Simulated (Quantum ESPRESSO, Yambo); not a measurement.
Planning a run of Yambo 5.3.0 on SiF (chair-type functionalised monolayer). The input:

```
HF_and_locXC
gw0
dyson
ppa
em1d
rim_cut
rim_w
RandQpts= 3000000
RandGvec= 100 RL
CUTGeo= "slab z"
RandGvecW= 9 RL
EXXRLvcs= 72 Ry
VXCRLvcs= 288 Ry
Chimod= "HARTREE"
% BndsRnXp
 1 | 72 |
%
NGsBlkXp= 5.5 Ry
% LongDrXp
 1 | 1 | 0 |
%
% GbndRnge
 1 | 72 |
%
DysSolver= "n"
ExtendOut
PPAPntXp= 27.21138 eV
% QPkrange
 1 | 7 | 3 | 17 |
%
GfnQPdb= "E < ./gw1/ndb.QP"
```

```sh
OMP_NUM_THREADS=1 mpirun -n 4 yambo -F gw2.in -J gw2,gw1_W -C gw2 > gw2.log
```

The stored states that it reads are on a 6×6×1 mesh. The cell holds 4 atoms: 2 Si and 2 F. Cell: a = 3.968 Å, b = 3.968 Å, c = 16.000 Å, α = 90.0°, β = 90.0°, γ = 120.0°. Vacuum lies along c.

**Question.** Estimate wall time and host memory on 4 MPI ranks of Arm Neoverse V2, shared host.

It took 6.3 min; on shared hardware allow 3.2 min to 13 min. Peak host memory was 3.2 GiB.

The screening grows as filled bands × empty bands × pairs of k points, times the square of the screening basis for the matrix.

[Paths, hosts, dates, memory and timing lines, banners, echoed tables and standing remarks are left out of the program output.]

[Logs are printed without paths, hosts, clocks, repeated set-up lines and the standing remarks that a program may print on its own settings, such as how far it seeks lower states.]

[Runs of the session that timed out or met a known fault of the program may be left out.]

[Hosts, paths, dates, database ids (printed as entryN), source tags and the programs' standing remarks are cut or masked in the printed files.]

[This study's Quantum ESPRESSO runs used version 7.5.]
